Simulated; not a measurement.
# Charge trapping in glassy CaAl2Si6O16 (125 atoms), part 2 of 4

Does an extra electron or hole in glassy CaAl2Si6O16 (125 atoms) stay spread out, or do the atoms trap it?

Kohn-Sham DFT, PBEsol, PAW (set soft_2), plane waves.

The cell: 10 Al, 5 Ca, 80 O and 30 Si. The quench rate of 20 K/ps is many orders above laboratory rates. The starting topology of bonds comes from the classical model. The Brillouin zone is sampled at Γ only, in a cell whose shortest periodic width is 12 Å.

So far. Step 2 (Single point at the start): The r.m.s. force at the start is 1.3 eV/Å. Step 3 (Relaxation): The relaxation converged after 9 steps, 9.08 eV below its start, with a largest force component of 0.040 eV/Å.

**4. Single point at the relaxed geometry**

The electronic structure is read at the final geometry, in a run of its own.

Contents of input.yaml:

```yaml
crystal:
  lattice:
    - [11.67372, 0.0, 0.0]
    - [0.0, 11.67372, 0.0]
    - [0.0, 0.0, 11.67372]
  atoms:
    - { symbol: Al, position: [0.19396, 0.21423, 0.49684] }
    - { symbol: Al, position: [0.32537, 0.99289, 0.52257] }
    - { symbol: Al, position: [0.06064, 0.44682, 0.18563] }
    - { symbol: Al, position: [0.6449, 0.30761, 0.82041] }
    - { symbol: Al, position: [0.77667, 0.11258, 0.22401] }
    - { symbol: Al, position: [0.24095, 0.77641, 0.41684] }
    [... 113 atom lines left out ...]
    - { symbol: Si, position: [0.37136, 0.34575, 0.33585] }
    - { symbol: Si, position: [0.58618, 0.85083, 0.01356] }
    - { symbol: Si, position: [0.18894, 0.43158, 0.87914] }
    - { symbol: Si, position: [0.04274, 0.18941, 0.28641] }
    - { symbol: Si, position: [0.5597, 0.63697, 0.85844] }
    - { symbol: Si, position: [0.05369, 0.3951, 0.65882] }
kpoints:
  mp_grid: { grid: [1, 1, 1] }
hamiltonian:
  xc: pbesol
scf:
  occupations: { method: fixed }
output:
  forces: true
  stress: true
  populations: true
  dos:
    method: { smearing: { sigma: 0.15 } }
    de: 0.1
    projected: { site_lists: { Al: [Al], Ca: [Ca], O: [O], Si: [Si] } }
  eigenvalues: true
  write_density: true
  write_potential: true
  volumetric_format: npy
```

Run with:

```
$ dft run input.yaml --threads 4 --pin off --max-ram 8192MiB --backend cpu --events-out ev --progress --plain --runs-dir out
```

Numbers of over 12 decimals in the logs are rounded to 6 here.

The program printed:

```text
[...]
Crystal: 125 atoms, lattice volume = 1590.845 Å³
Basis set: ecut = 420 eV, 31103 PW (Γ), exchange–correlation on 160×160×160 points (8 copies of the dense FFT grid, shifted against one another)
Bands: 465, of which v1, the nominal top of the filled ones, is band 340 counted from 1 (339 counted from 0)
Symmetry: 1 space group operations
[...]
k-points: 1
[...]
SCF iter   1: F=—  HF=-77874.714836 eV  |F-HF|=—  |Δ(HF+E_count)|=         —  Δρ=1.23e-2  dr2=1.93e0  ethr=1.77e-3  ⟨swp⟩=5.0  Hψ=1833  notcnv=0  defer=123
[...]
SCF iter  10: F=-77874.171811 eV  HF=-77874.171811 eV  |F-HF|=2.89e-8  |Δ(HF+E_count)|=   9.24e-8  Δρ=1.00e-6  dr2=2.13e-8  ethr=1.47e-11  ⟨swp⟩=24.0  Hψ=4596  notcnv=0
SCF 1 converged in 10 iterations: F = -77874.171811 eV  dr2 = 2.13e-8
[...]
SCF converged after 10 iterations
Free energy (F): -77874.171811 eV
[...]
Internal energy: -77874.171811 eV  (E = F + TS)
E sigma→0 (E₀):  -77874.171811 eV
Fermi energy:    4.019858 eV
[...]
--- Forces (eV/Å), atoms counted from 1 ---
  atom   1  Al    -0.00444438    -0.01050982    -0.01786130
  atom   2  Al     0.01563815     0.01634016    -0.02518787
  atom   3  Al    -0.00461231     0.00061920     0.00010876
  atom   4  Al    -0.01618686     0.01628966    -0.00128270
  atom   5  Al     0.01285388     0.00305015    -0.01094999
  atom   6  Al     0.02232464     0.01062923     0.01056552
  atom   7  Al    -0.00799283     0.01017953    -0.00609154
  atom   8  Al    -0.00627004    -0.00813719    -0.00558532
  atom   9  Al    -0.00195744     0.01906840     0.00186830
  atom  10  Al    -0.00782037    -0.02922439    -0.01722788
  atom  11  Ca     0.00995392     0.02599480     0.00027143
  atom  12  Ca    -0.02049231    -0.00972075     0.01244300
  atom  13  Ca    -0.00994014     0.02297061    -0.00620025
  atom  14  Ca    -0.01533951    -0.00986310     0.01550114
[...]
atom 124  Si    -0.00230807     0.00559886     0.00634189
  atom 125  Si     0.01944162    -0.00910179     0.00302588
  max |Σ_I F_I| component: 8.86e-5 eV/Å
--- Stress (GPa, compression-positive) ---
       -0.190552       0.355578      -2.007210
        0.355582      -0.405487       0.242384
       -2.007216       0.242390      -1.845298
  P = ⅓ Tr σ = -0.8138 GPa (-8.138 kbar)
--- Band table (eV) ---
[...]
--- Löwdin populations: 125 sites ---
  site symbol       q [e]
     0     Al      1.6964
     1     Al      1.7266
     2     Al      1.6788
[...]
124     Si      2.2831
  spilling = 0.012857 (of n_electrons = 680.000000)
```

It took 38 s on 4 threads of Arm Neoverse V1, shared host; peak memory 2.3 GiB; 2.5 min of CPU time.

Read from the output:

* free energy: -77874.1718 eV
* free energy per atom: -622.9934 eV/atom
* SCF cycles: 10
* pressure: -0.8138 GPa
* r.m.s. force component: 0.0113 eV/Å
* longest force: 0.0562 eV/Å
* Fermi energy: 4.02 eV
* gap (highest filled to lowest empty level): 3.911 eV
* spilling of the projection: 0.01286

Löwdin charges by element and coordination (they lack the spilled electrons, 0.070 e an atom on average):

```
element  coordination  atoms  mean charge (e)  spread   least    most
     Al           all     10             1.32  0.0378    1.27    1.40
     Al             3      1             1.40       0    1.40    1.40
     Al             4      8             1.32  0.0264    1.27    1.36
     Al             5      1             1.27       0    1.27    1.27
     Ca           all      5             1.80  0.0157    1.79    1.83
     Ca             5      1             1.83       0    1.83    1.83
     Ca             6      3             1.79  0.0042    1.79    1.80
     Ca             8      1             1.80       0    1.80    1.80
      O           all     80           -0.810   0.055  -0.985  -0.711
      O             2     49           -0.794  0.0458  -0.970  -0.749
      O             3     31           -0.836  0.0584  -0.985  -0.711
     Si           all     30             1.71  0.0321    1.63    1.76
```

Density of states as counts of states in windows of 1 eV (from the Fermi level), total and the larger projections:

```
from (eV)  to (eV)  total   O p  Si p   O s
      -18      -17   51.6   0.5   6.2  40.0
      -17      -16   13.6   0.2   1.3  10.4
      -16      -15    3.1   0.1   0.4   2.3
      -15      -11    0.0   0.0   0.0   0.0
      -11      -10    2.0   1.3   0.1   0.1
      -10       -9   13.2   8.8   0.7   0.6
       -9       -8   18.2  12.4   1.3   0.9
       -8       -7   21.8  15.7   2.6   0.8
       -7       -6   41.3  31.4   6.2   0.6
       -6       -5   42.6  33.1   5.2   1.1
       -5       -4   52.7  43.1   4.4   1.9
       -4       -3   75.1  66.3   3.3   1.8
       -3       -2   89.1  82.5   2.3   1.3
       -2       -1   85.8  81.4   1.4   0.7
       -1        0   37.6  35.8   0.6   0.2
        0        1    0.7   0.7   0.0   0.0
        1        3    0.0   0.0   0.0   0.0
        3        4    1.8   0.0   0.0   0.4
        4        5    1.7   0.2   0.1   0.2
```

With fixed occupations the program's Fermi level is the highest filled level; weight inside the gap is the broadening of levels at its edges.

Between -26 and -18 eV lie 122 more states.

The levels nearest the highest filled one (over half full), pooled over k-points and spins:

```
level less the highest filled one (eV)  occupation
                                -0.493           2
                                -0.415           2
                                -0.361           2
                                -0.273           2
                                -0.226           2
                                     0           2
                                  3.91           0
                                  4.99           0
                                  5.22           0
                                  5.37           0
                                  5.49           0
                                  5.61           0
```

Electrostatic potential energy in the bc plane at fractional x = 0.054, with atoms of Al and Ca and O and Si within 0.2 Å of it. With pseudopotentials it is smooth inside the atoms' cores, unlike the true potential.

Values in eV, 13 rows by 16 columns, each cell a mean:
```
  7   6   7  10  11  10   9   9   8  -2 -21  -9   5   9   9   9
 10  -9 -25   8  11   9   6   9  10   9   7   7   8   9  10  10
 11   0 -11   9  10  -9 -25   8  11  11  11  10   9   5   4   8
  9  10   9   9   8  -6 -23  -2   9  10  10   5  -2 -23 -34  -5
  8   9   9   9   7 -19 -41 -21 -27  -4   3   0  -3 -16 -28 -12
  0   4   7   9   9   4  -4   1 -12  -1   0   6   9   8  -6 -31
  3   0  -7   2   9  10  10  10  11  10   8   8   9   9  10   7
  7   3 -32 -16   8  10  10  11  11  11  10   7   2   3   8   9
  9   5 -18 -24   1   9  10   9  10  11   9   5  -4  -3   6   9
  9   3 -27 -35 -17 -16  -1  -4   4  10   9   7   5   6   9   9
  9   8   3   2   4  -1  -8  -4  -4   8   9   9  10  10  11  10
  7   6   7   9  10   8   0  -4   3   3  -3   3   9  10  10   9
  4   3   6   9  10  10   9   4   6 -12 -39 -22   5   9   9   8
```
Columns run along b (11.7 Å; values clipped at the 3rd and 97th percentile), rows up along c (11.7 Å). Atoms in or near the plane, at fractional coordinates: Al at (0.45, 0.19), Ca at (0.66, 0.01), O at (0.17, 0.43), O at (0.13, 0.85), O at (0.53, 0.62), Si at (0.88, 0.69), Si at (0.19, 0.29), Si at (0.40, 0.66).

Valence density in the bc plane at fractional x = 0.054, with atoms of Al and Ca and O and Si within 0.2 Å of it. It is the smooth field of the valence electrons, not physical close to the nuclei.

Values in e/Å³, 13 rows by 16 columns, each cell a mean:
```
0.1 0.2 0.2 0.1 0.0 0.0 0.1 0.1 0.1 0.4 1.9 0.7 0.0 0.0 0.0 0.0
0.1 1.9 3.8 0.4 0.1 0.3 0.4 0.1 0.1 0.1 0.0 0.0 0.0 0.0 0.0 0.0
0.1 1.1 2.3 0.3 0.1 1.7 3.1 0.4 0.0 0.0 0.0 0.0 0.1 0.2 0.2 0.1
0.1 0.1 0.1 0.0 0.1 0.5 0.9 0.3 0.2 0.1 0.1 0.6 0.9 0.4 0.2 0.2
0.3 0.0 0.0 0.0 0.1 0.3 0.2 1.1 3.8 1.2 0.2 0.9 1.1 0.4 0.7 1.4
0.8 0.1 0.1 0.1 0.1 0.2 0.2 0.6 2.2 0.8 0.2 0.2 0.1 0.1 1.4 4.3
0.2 0.3 1.3 0.7 0.1 0.0 0.0 0.0 0.1 0.1 0.3 0.4 0.1 0.0 0.2 0.4
0.1 0.6 4.4 2.4 0.1 0.0 0.0 0.0 0.0 0.0 0.2 0.3 0.2 0.2 0.1 0.0
0.0 0.2 0.6 0.5 0.3 0.2 0.1 0.0 0.0 0.0 0.0 0.1 0.4 0.4 0.1 0.0
0.1 0.4 0.3 0.3 1.8 2.2 0.3 0.1 0.2 0.1 0.0 0.0 0.1 0.1 0.0 0.0
0.1 0.2 0.2 0.2 0.6 0.8 0.2 0.1 0.2 0.1 0.0 0.0 0.1 0.1 0.1 0.0
0.1 0.1 0.0 0.0 0.0 0.1 0.2 0.5 0.2 0.1 0.4 0.2 0.1 0.2 0.1 0.0
0.3 0.2 0.0 0.0 0.0 0.0 0.3 0.7 0.3 1.0 4.6 1.9 0.1 0.1 0.0 0.1
```
Columns run along b (11.7 Å), rows up along c (11.7 Å). Atoms in or near the plane, at fractional coordinates: Al at (0.45, 0.19), Ca at (0.66, 0.01), O at (0.17, 0.43), O at (0.13, 0.85), O at (0.53, 0.62), Si at (0.88, 0.69), Si at (0.19, 0.29), Si at (0.40, 0.66).

Between filled and empty levels lie 3.91 eV (at Γ alone); a semilocal functional tends to put such gaps too low. In a disordered cell it changes from sample to sample, and tail or defect levels can set it. Mean Löwdin charges: Al +1.32, Ca +1.80, O -0.81, Si +1.71 e (they miss 1.3 % of the electrons, so they add up to more than the cell's charge).

**5. An extra electron, atoms held**

The electron count changes by one with the atoms held: a vertical process, on a uniform background, with spin and a narrow Fermi–Dirac smearing. Its energy against the neutral cell hangs on the program's zero of potential.

input.yaml, the sections that differ from step 4:

```yaml
crystal:
  lattice:
    - [11.67372, 0.0, 0.0]
    - [0.0, 11.67372, 0.0]
    - [0.0, 0.0, 11.67372]
  atoms:
    [... the 125 atom lines of step 4 ...]
total_charge: -1
scf:
  occupations: { method: fermi_dirac, width: 0.01 }
  lower_state_search: "off"
magnetization:
  spin_polarized: true
  initial_magnetization: 1
# kpoints, hamiltonian, output: as in step 4
```

The program printed:

```text
[...]
Crystal: 125 atoms, lattice volume = 1590.845 Å³
Basis set: ecut = 420 eV, 31103 PW (Γ), exchange–correlation on 160×160×160 points (8 copies of the dense FFT grid, shifted against one another)
Bands: 466, of which v1, the nominal top of the filled ones, is band 341 counted from 1 (340 counted from 0)
Symmetry: 1 space group operations
[...]
k-points: 1
[...]
Starting moments: Σ|m| = 1 μB on 125 of 125 sites
[...]
SCF iter   1: F=—  HF=-77938.671635 eV  |F-HF|=—  |Δ(HF+E_count)|=         —  Δρ=5.29e-2 (↑5.29e-2 ↓5.21e-2)  dr2=2.29e2  dr2_m=2.00e-1  M=1.000 μB ∫|m|=1.049 μB  β_m=1.00  ethr=3.10e-3  ⟨swp⟩=8.0  Hψ=5126  notcnv=0  defer=216
[...]
spin=Collinear: Resta preconditioning applied to the charge; magnetization (m = ρ↑ − ρ↓) channel mixes plain (no charge-response kernel on spin).
SCF iter   2: F=—  HF=-77888.416581 eV  |F-HF|=—  |Δ(HF+E_count)|=         —  Δρ=2.78e-2 (↑2.78e-2 ↓2.78e-2)  dr2=7.69e1  dr2_m=3.10e-2  M=1.000 μB ∫|m|=1.046 μB  β_m=0.30  ethr=3.10e-3  ⟨swp⟩=3.0  Hψ=1791  notcnv=0  defer=231
[...]
SCF iter   8: F=—  HF=-77866.256406 eV  |F-HF|=—  |Δ(HF+E_count)|=   2.72e-2  Δρ=7.23e-4 (↑6.78e-4 ↓7.23e-4)  dr2=1.07e-2  dr2_m=4.31e-3  M=0.732 μB ∫|m|=0.761 μB  β_m=0.30  ethr=8.63e-6  ⟨swp⟩=6.0  Hψ=1405  notcnv=0  defer=242
[...]
spin-set hold released at iteration 8 (site moments contracting): the magnetisation degrees of freedom join the quasi-Newton model from the next iteration; the mixer history was flushed
SCF iter   9: F=—  HF=-77866.261872 eV  |F-HF|=—  |Δ(HF+E_count)|=   5.47e-3  Δρ=5.13e-4 (↑4.90e-4 ↓5.13e-4)  dr2=6.16e-3  dr2_m=2.25e-3  M=0.772 μB ∫|m|=0.802 μB  β_m=0.65  ethr=1.58e-6  ⟨swp⟩=2.0  Hψ=1747  notcnv=0  defer=242
[...]
SCF iter  17: F=-77866.274359 eV  HF=-77866.274359 eV  |F-HF|=9.34e-9  |Δ(HF+E_count)|=   6.67e-8  Δρ=4.83e-7 (↑4.83e-7 ↓4.75e-7)  dr2=2.04e-8  dr2_m=2.92e-10  M=0.905 μB ∫|m|=0.952 μB  ethr=1.47e-11  ⟨swp⟩=23.0  Hψ=9095  notcnv=0
SCF 1 converged in 17 iterations: F = -77866.274359 eV  dr2 = 2.04e-8
[...]
SCF converged after 17 iterations
Magnetization: 0.9045 μB (340.9523 up, 340.0477 down)
Absolute magnetization: 0.9544 μB (∫|ρ↑−ρ↓|, with the PAW one-centre terms)
[...]
Per-site moments (μB) at R_I (Å): [(0.00100792, 0.710751), (0.00171452, 0.718964), (0.00118159, 0.721714), (0.00404262, 0.690506), (0.00125189, 0.714542), [...]
Free energy (F): -77866.274359 eV
[...]
Internal energy: -77866.270523 eV  (E = F + TS)
E sigma→0 (E₀):  -77866.272441 eV
Entropy (-TS):   -0.003837 eV (-0.031 meV/atom)
Fermi energy:    7.897215 eV
[...]
--- Forces (eV/Å), atoms counted from 1 ---
  atom   1  Al    -0.00517804    -0.03300902    -0.09271337
  atom   2  Al     0.04578553     0.01206049    -0.08060460
  atom   3  Al    -0.03137496    -0.05620798     0.02751930
  atom   4  Al     0.10464291     0.12781806     0.11963345
  atom   5  Al    -0.04076755     0.04751597     0.01852765
  atom   6  Al     0.06627197     0.07828307    -0.01699222
  atom   7  Al     0.00391918     0.05961461    -0.06032967
  atom   8  Al    -0.03582378    -0.14313185     0.01717418
  atom   9  Al    -0.00139338    -0.02243577    -0.03379902
  atom  10  Al     0.00126851     0.02305425    -0.04932011
  atom  11  Ca     0.00490402     0.03362521    -0.03279030
  atom  12  Ca    -0.05275970     0.00279905     0.04058242
  atom  13  Ca    -0.01036937     0.00803928    -0.01251558
  atom  14  Ca    -0.04846593     0.02911667     0.04361417
[...]
atom 124  Si     0.05391616    -0.01015574     0.00487824
  atom 125  Si    -0.00988139    -0.06681469    -0.02234020
  max |Σ_I F_I| component: 1.15e-4 eV/Å
--- Stress (GPa, compression-positive) ---
        0.058413       0.332773      -1.969526
        0.332777      -0.149602       0.189896
       -1.969532       0.189902      -1.589854
  P = ⅓ Tr σ = -0.5603 GPa (-5.603 kbar)
--- Band table (eV) ---
[...]
--- Löwdin populations: 125 sites ---
  site symbol       q [e]    m [muB]
     0     Al      1.7120     0.0142
     1     Al      1.7409     0.0142
     2     Al      1.6954     0.0143
[...]
124     Si      2.2913     0.0060
  spilling = 0.012932 (of n_electrons = 681.000000)
```

Elapsed: 1.7 min, on 4 threads; peak memory 3.9 GiB; 6.8 min of CPU time.

An extra electron, atoms held: the energy stands 7.90 eV above that of the reference, with a moment of 0.90 μB.

The levels nearest the highest filled one (over half full), pooled over k-points and spins:

```csv
level less the highest filled one (eV),occupation
-4.13,1
-3.91,1
-3.90,1
0,0.952
0.0599,0.048
1.07,0
1.24,0
1.31,0
```

Spin density in the bc plane at fractional x = 0.054, with atoms of Al and Ca and O and Si within 0.2 Å of it.

Ten even steps from '0' (-0.19 × 1e-3 e/Å³) to '9' (5.99 × 1e-3 e/Å³), each cell a mean:
```
000001111111000000000110233222110
000000000011111110000012232221111
000000000000000000001111222211110
000022000000000000001111111110000
000000000000220000000000111100000
000000000000110000000000000000000
000111111111001100000000000000010
001111111121101000000000000000000
001222211111000012100100000110000
001232210000110012100110000110034
012332110000111000001110000000022
012210000011111000000000000000000
122001100111111000000000000000001
221029500111111100000000000000111
111014201111111110000000000000011
111000022211111110011111100000011
111110111000011110011122110001111
100012100241001110001122211111111
100024420141001100001122211111111
111134431000110000011111111001111
111233332111211001111111110000111
111223322111110000111100100001111
000112222111000000110021011111111
000012211111000000100252122222210
```
Columns run along b (11.7 Å), rows up along c (11.7 Å). Atoms in or near the plane, at fractional coordinates: Al at (0.45, 0.19), Ca at (0.66, 0.01), O at (0.17, 0.43), O at (0.13, 0.85), O at (0.53, 0.62), Si at (0.88, 0.69), Si at (0.19, 0.29), Si at (0.40, 0.66).

**6. An extra electron, atoms relaxed**

The atoms now respond to the charge; the energy gained comes from screening by the atoms, from trapping if the charge localises, and from any strain left in the reference.

input.yaml, the sections that differ from step 5:

```yaml
output:
  forces: true
relax:
  f_tol: 0.05
  max_steps: 90
# crystal, total_charge, kpoints, hamiltonian, scf, magnetization: as in step 5
```

The program printed:

```text
[...]
Crystal: 125 atoms, lattice volume = 1590.845 Å³
Basis set: ecut = 420 eV, 31103 PW (Γ), exchange–correlation on 160×160×160 points (8 copies of the dense FFT grid, shifted against one another)
Bands: 466, of which v1, the nominal top of the filled ones, is band 341 counted from 1 (340 counted from 0)
Symmetry: 1 space group operations
[...]
k-points: 1
[...]
Starting moments: Σ|m| = 1 μB on 125 of 125 sites
[...]
SCF iter   1: F=—  HF=-77938.671634 eV  |F-HF|=—  |Δ(HF+E_count)|=         —  Δρ=5.29e-2 (↑5.29e-2 ↓5.21e-2)  dr2=2.29e2  dr2_m=2.00e-1  M=1.000 μB ∫|m|=1.049 μB  β_m=1.00  ethr=3.10e-3  ⟨swp⟩=8.0  Hψ=5126  notcnv=0  defer=216
[...]
SCF iter  13: F=-77866.274350 eV  HF=-77866.274351 eV  |F-HF|=1.33e-6  |Δ(HF+E_count)|=   3.63e-5  Δρ=1.61e-5 (↑1.61e-5 ↓1.49e-5)  dr2=1.29e-5  dr2_m=2.42e-7  M=0.909 μB ∫|m|=0.956 μB  ethr=4.34e-9  ⟨swp⟩=3.5  Hψ=2201  notcnv=0
SCF 1 converged in 13 iterations: F = -77866.274350 eV  dr2 = 1.29e-5
[...]
relax step   1: F+E_penalty+E_count = -77866.27435007 eV  Δ(F+E_penalty+E_count) = +0.000e0 eV  max|allowed force component| = 1.519e-1 eV/Å  Δτ_max = 0.0000 Å  (13 SCF iters, dr2 threshold 6.25e-5 eV, accepted)
[...]
relax step   2: F+E_penalty+E_count = -77866.28570798 eV  Δ(F+E_penalty+E_count) = -1.136e-2 eV  max|allowed force component| = 1.120e-1 eV/Å  Δτ_max = 0.0185 Å  (7 SCF iters, accepted)
[...]
relax step   3: F+E_penalty+E_count = -77866.29687498 eV  Δ(F+E_penalty+E_count) = -1.117e-2 eV  max|allowed force component| = 7.323e-2 eV/Å  Δτ_max = 0.0466 Å  (8 SCF iters, accepted)
[...]
relax step   4: F+E_penalty+E_count = -77866.30121388 eV  Δ(F+E_penalty+E_count) = -4.339e-3 eV  max|allowed force component| = 6.420e-2 eV/Å  Δτ_max = 0.0235 Å  (7 SCF iters, accepted)
[...]
relax step   5: F+E_penalty+E_count = -77866.30725023 eV  Δ(F+E_penalty+E_count) = -6.036e-3 eV  max|allowed force component| = 4.514e-2 eV/Å  Δτ_max = 0.0505 Å  (8 SCF iters, accepted)
SCF converged after 8 iterations
Magnetization: 0.9870 μB (340.9935 up, 340.0065 down)
Absolute magnetization: 1.0473 μB (∫|ρ↑−ρ↓|, with the PAW one-centre terms)
[...]
Per-site moments (μB) at R_I (Å): [(0.000943603, 0.710928), (0.00161589, 0.720066), (0.0011653, 0.721833), (0.010577, 0.696472), (0.00125506, 0.715250), [...]
Free energy (F): -77866.307250 eV
[...]
Internal energy: -77866.306465 eV  (E = F + TS)
E sigma→0 (E₀):  -77866.306858 eV
Entropy (-TS):   -0.000785 eV (-0.006 meV/atom)
Fermi energy:    7.844552 eV
[...]
--- Forces (eV/Å), atoms counted from 1 ---
  atom   1  Al     0.00264948    -0.00952965    -0.03578940
  atom   2  Al     0.01131390    -0.01905621     0.00679550
  atom   3  Al     0.01977916     0.02003555    -0.01820212
  atom   4  Al     0.02681396     0.02748009     0.01552497
  atom   5  Al     0.00149151     0.00209940    -0.00944499
  atom   6  Al    -0.00025112     0.00214304     0.00168748
  atom   7  Al     0.01362611    -0.00529583     0.02376672
  atom   8  Al     0.01153780     0.00668665    -0.00648092
  atom   9  Al     0.00395514     0.00318425     0.00721924
  atom  10  Al    -0.00111889     0.00572559    -0.00244545
  atom  11  Ca     0.00653909     0.00145689     0.01541075
  atom  12  Ca     0.02275419     0.01258566     0.00941054
  atom  13  Ca    -0.02231774    -0.01451088     0.02847981
  atom  14  Ca     0.00175744    -0.00062796     0.00712824
[...]
atom 124  Si     0.01179650    -0.01108423    -0.00319622
  atom 125  Si    -0.01780455     0.01812765     0.02340408
  max |Σ_I F_I| component: 1.61e-4 eV/Å
--- Relaxed structure (5 steps of the walk, 5 accepted, 0 SCFs on fresh bases) ---
  F+E_penalty+E_count = -77866.30725023 eV   max|allowed force component| = 4.514e-2 eV/Å
  atoms:
    - { symbol: Al, position: [0.193718, 0.213732, 0.497237] }
    - { symbol: Al, position: [0.324688, 0.992697, 0.523618] }
    - { symbol: Al, position: [0.061041, 0.446553, 0.185905] }
    - { symbol: Al, position: [0.651263, 0.315537, 0.826557] }
[...]
- { symbol: Si, position: [0.053808, 0.394652, 0.658651] }
```

Elapsed: 3.2 min, on 4 threads; peak memory 3.8 GiB.

The relaxation converged after 5 steps, 0.0329 eV below its start, with a largest force component of 0.045 eV/Å.

An extra electron, atoms relaxed: the energy stands 7.86 eV above that of the reference, with a moment of 0.99 μB.

(Continued in part 3 of 4.)

[Logs are printed without paths, hosts, clocks, repeated set-up lines and the standing remarks that a program may print on its own settings, such as how far it seeks lower states.]

[Hosts, paths, dates, database ids (printed as entryN), source tags and the programs' standing remarks are cut or masked in the printed files.]
